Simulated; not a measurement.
# Dielectric response of AlP (110) films, part 5 of 5

Aim: the electronic and static ε of zincblende AlP (110) from films of several thicknesses in a field.

Plane-wave DFT, PBE, built-in PAW (set soft_1); PAW set soft_1 (the session's first sound run).

So far. Step 28 (The bulk with HSE06, k-mesh 6×6×6): The gap is 2.27 eV. Step 29 (Band edges against the vacuum, levels HSE06): The program warns that the averaged potential varies by 0.06 eV in the slab's middle, which these edges carry as an error.

### Step 30. A changed input: kpoints.mp_grid.grid = [12, 9, 1]

This step: plane-wave DFT, PBE, built-in PAW (set soft_1).

System of this step: AlP (110), 5 units. The cell holds 10 atoms: 5 Al and 5 P. Its edges and angles: a = 3.861 Å, b = 5.460 Å, c = 25.722 Å, α = 90.0°, β = 90.0°, γ = 90.0°. It derives from AlP (zincblende AlP). Vacuum lies along c.

A run with a changed input: it repeats the earlier run at 0.05 V/Å, 5 units with kpoints.mp_grid.grid from [8, 6, 1] to [12, 9, 1].

File input.yaml:

```yaml
crystal:
  lattice:
    - [3.86080303, 0.0, 0.0]
    - [0.0, 5.46, 0.0]
    - [0.0, 0.0, 25.7216060506]
  atoms:
    - { symbol: Al, position: [0.5, 0.5536760821, 0.3651557909] }
    - { symbol: P, position: [0.0, 0.7594909736, 0.3405036341] }
    - { symbol: Al, position: [0.0, -0.0253112041, 0.4209236439] }
    - { symbol: P, position: [0.5, 0.2282252329, 0.4241849359] }
    - { symbol: Al, position: [0.5, 0.480502655, 0.5000000071] }
    - { symbol: P, position: [0.0, 0.7373346799, 0.4999999822] }
    - { symbol: Al, position: [0.0, -0.0253111144, 0.579076369] }
    - { symbol: P, position: [0.5, 0.2282253272, 0.5758150419] }
    - { symbol: Al, position: [0.5, 0.5536762069, 0.6348442298] }
    - { symbol: P, position: [0.0, 0.7594911609, 0.6594963651] }
kpoints:
  mp_grid: { grid: [12, 9, 1] }
hamiltonian:
  xc: pbe
  pseudopotentials: { kind: paw, paw: { folder: soft_1 } }
scf:
  occupations: { method: fixed }
  convergence: { dr2_threshold: 1.0e-10 }
efield:
  axis: 3
  dipole_correction: true
  ramp_position: 0.97
  ramp_width: 0.06
  amplitude: 0.05
output:
  write_potential: true
  write_density: true
  volumetric_format: npy
```

Launch:

```sh
dft run input.yaml --threads 4 --pin off --max-ram 8192MiB --backend cpu --events-out ev --progress --plain --runs-dir out
```

Numbers of over 12 decimals in the logs are rounded to 6 here.

Output:

```text
[...]
Crystal: 10 atoms, lattice volume = 542.211 Å³
Basis set: ecut = 420 eV, 10639 PW (Γ)
Bands: 30, of which v1, the nominal top of the filled ones, is band 20 counted from 1 (19 counted from 0)
Symmetry: 2 space group operations
k-points: 35 of 108 (time reversal used)
[...]
SCF iter   1: F=—  HF=-6472.279913 eV  |F-HF|=—  |Δ(HF+E_count)|=         —  Δρ=2.98e-2  dr2=8.17e0  ethr=3.10e-3  p=0.059 e·Å  D=1.97e-2 V/Å  ΔV_dip=-0.51 eV  dr2_dipole=2.45e-4  V_vac-E_F(+/−)=8.10/7.44 eV  ⟨swp⟩=6.4  Hψ=5402  notcnv=0  defer=270
[...]
SCF iter  13: F=-6469.835488 eV  HF=-6469.835488 eV  |F-HF|=6.18e-11  |Δ(HF+E_count)|=  8.81e-10  Δρ=8.00e-8  dr2=4.90e-11  ethr=1.00e-12  p=0.055 e·Å  D=1.83e-2 V/Å  ΔV_dip=-0.47 eV  dr2_dipole=2.17e-13  V_vac-E_F(+/−)=5.99/5.28 eV  ⟨swp⟩=17.7  Hψ=7168  notcnv=0
SCF 1 converged in 13 iterations: F = -6469.835488 eV  dr2 = 4.90e-11
[...]
SCF converged after 13 iterations
[...]
Free energy (F): -6469.835488 eV
[...]
Internal energy: -6469.835488 eV  (E = F + TS)
E sigma→0 (E₀):  -6469.835488 eV
Fermi energy:    -1.620906 eV
Dipole field:    D = 0.018273 V/Å  (p = 0.054753 e·Å, saw-weighted, corrected)
Work function:   not extracted (applied field tilts the vacuum); planar V_es + V_field profile in the machine report
[...]
--- Band table (eV; the first three rows and the last of 35) ---
  k-point 0: bands = [... 16 lower, -2.0130, -1.8984, -1.8904, -1.6209, 0.1620, 0.8636, 0.8767, 1.5227, ... 6 higher]
  k-point 1: bands = [... 16 lower, -2.0236, -1.9349, -1.9254, -1.7059, 0.2245, 0.9191, 1.0123, 1.6306, ... 6 higher]
  k-point 2: bands = [... 16 lower, -2.2076, -2.0395, -1.9302, -1.8075, 0.4020, 1.0546, 1.2033, 1.5227, ... 6 higher]
  k-point 34: bands = [... 16 lower, -2.9471, -2.6920, -2.0554, -1.8921, 0.3807, 0.9952, 1.7717, 1.9880, ... 6 higher]
```

Run time: 24 s. Hardware: 4 threads of Arm Neoverse V1, shared host; peak memory 1.1 GiB; 95 s of CPU time.

Numbers from this step:

| Property | Result |
| --- | --- |
| gap on the k-mesh | 0.9872 eV |
| dipole along the normal | 0.05475 e·Å |

```csv
quantity,this run,earlier run,difference
dipole along the normal (e·Å),0.05475,0.05475,3.7e-7
gap on the k-mesh (eV),0.9872,0.9871,1.5e-4
```

Nothing in the table moves by 0.01 in its unit (for the dipole 0.5 % and 5e-5 e·Å).

### Step 31. The same run with other settings

Another changed input: it repeats the earlier run at 0.05 V/Å, 5 units with crystal.symmetry to detect: false, scf.occupations.method from fixed to gaussian and scf.occupations.width to 0.005.

Changes to input.yaml since step 30:

```diff
@@ -16,4 +16,5 @@
     - { symbol: P, position: [0.0, 0.7594911609, 0.6594963651] }
+  symmetry: { detect: false }
 kpoints:
-  mp_grid: { grid: [12, 9, 1] }
+  mp_grid: { grid: [8, 6, 1] }
 hamiltonian:
@@ -22,3 +23,3 @@
 scf:
-  occupations: { method: fixed }
+  occupations: { method: gaussian, width: 0.005 }
   convergence: { dr2_threshold: 1.0e-10 }
```

Output:

```text
[...]
Crystal: 10 atoms, lattice volume = 542.211 Å³
Basis set: ecut = 420 eV, 10639 PW (Γ)
Bands: 30, of which v1, the nominal top of the filled ones, is band 20 counted from 1 (19 counted from 0)
Symmetry: 1 space group operations
k-points: 26 of 48 (time reversal used)
[...]
SCF iter   1: F=—  HF=-6472.279036 eV  |F-HF|=—  |Δ(HF+E_count)|=         —  Δρ=2.99e-2  dr2=8.21e0  ethr=3.10e-3  p=0.059 e·Å  D=1.97e-2 V/Å  ΔV_dip=-0.51 eV  dr2_dipole=2.36e-4  V_vac-E_F(+/−)=7.20/6.53 eV  ⟨swp⟩=10.3  Hψ=5662  notcnv=0  defer=5
[...]
SCF iter  13: F=-6469.834379 eV  HF=-6469.834379 eV  |F-HF|=5.46e-11  |Δ(HF+E_count)|=  5.05e-10  Δρ=8.76e-8  dr2=6.44e-11  ethr=1.00e-12  p=0.055 e·Å  D=1.83e-2 V/Å  ΔV_dip=-0.47 eV  dr2_dipole=1.19e-12  V_vac-E_F(+/−)=5.49/4.79 eV  ⟨swp⟩=14.5  Hψ=4333  notcnv=0
SCF 1 converged in 13 iterations: F = -6469.834379 eV  dr2 = 6.44e-11
[...]
SCF converged after 13 iterations
Free energy (F): -6469.834379 eV
[...]
Internal energy: -6469.834379 eV  (E = F + TS)
E sigma→0 (E₀):  -6469.834379 eV
Fermi energy:    -1.127114 eV
Dipole field:    D = 0.018272 V/Å  (p = 0.054751 e·Å, saw-weighted, corrected)
Work function:   not extracted (applied field tilts the vacuum); planar V_es + V_field profile in the machine report
[...]
--- Band table (eV; the first three rows and the last of 26) ---
  k-point 0: bands = [... 16 lower, -2.0127, -1.8981, -1.8902, -1.6207, 0.1621, 0.8637, 0.8768, 1.5229, ... 6 higher]
  k-point 1: bands = [... 16 lower, -2.1336, -1.9792, -1.8558, -1.8043, 0.3007, 0.9801, 1.1202, 1.5847, ... 6 higher]
  k-point 2: bands = [... 16 lower, -2.2189, -2.1909, -2.1464, -1.8437, 0.6504, 1.1465, 1.2956, 1.5063, ... 6 higher]
  k-point 25: bands = [... 16 lower, -2.9373, -2.6952, -2.0419, -1.8905, 0.3779, 1.0674, 1.7729, 2.1149, ... 6 higher]
```

It took 18 s on 4 threads; peak memory 0.93 GiB; 71 s of CPU time.

This step gave:

- gap on the k-mesh: 0.9871 eV

```csv
quantity,this run,earlier run,difference
dipole along the normal (e·Å),0.05475,0.05475,-1.5e-6
gap on the k-mesh (eV),0.9871,0.9871,-4.1e-7
```

Nothing in the table moves by 0.01 in its unit (for the dipole 0.5 % and 5e-5 e·Å).

### Step 32. Summary of results

| Item | Value |
| --- | --- |
| electronic ε from the thickness series | 8.17 |
| static ε from the thickness series | 10.3 |
| local electronic ε, middle of 12 units | 8.20 |
| ionisation energy, levels by PBE | 5.58 eV |
| electron affinity, levels by PBE | 4.00 eV |
| ionisation energy, levels by HSE06 | 6.06 eV |
| electron affinity, levels by HSE06 | 3.79 eV |

In words: The films give an electronic ε of 8.17 and a static ε of 10.3. The slope of the series and the field inside the thickest film give 8.17 and 8.20, in agreement. Ions raise ε from 8.17 to 10.3. The static value rests on two thicknesses alone. HSE06 levels deepen the valence edge by 0.47 eV on the same PBE surface dipole. The alignment warns that the averaged potential still varies by 0.06 eV in the slab's middle, which the band edges carry as an error. The in-plane lattice constants are held at typed bulk values. Semilocal functionals tend to overestimate the electronic ε a little.

[Logs are printed without paths, hosts, clocks, repeated set-up lines and the standing remarks that a program may print on its own settings, such as how far it seeks lower states.]

[Hosts, paths, dates, database ids (printed as entryN), source tags and the programs' standing remarks are cut or masked in the printed files.]

[Maps of the electrostatic potential energy from the program leave out the sawtooth potential of an applied field or a dipole correction, so their vacuum need not be flat; planar profiles and work functions include it.]
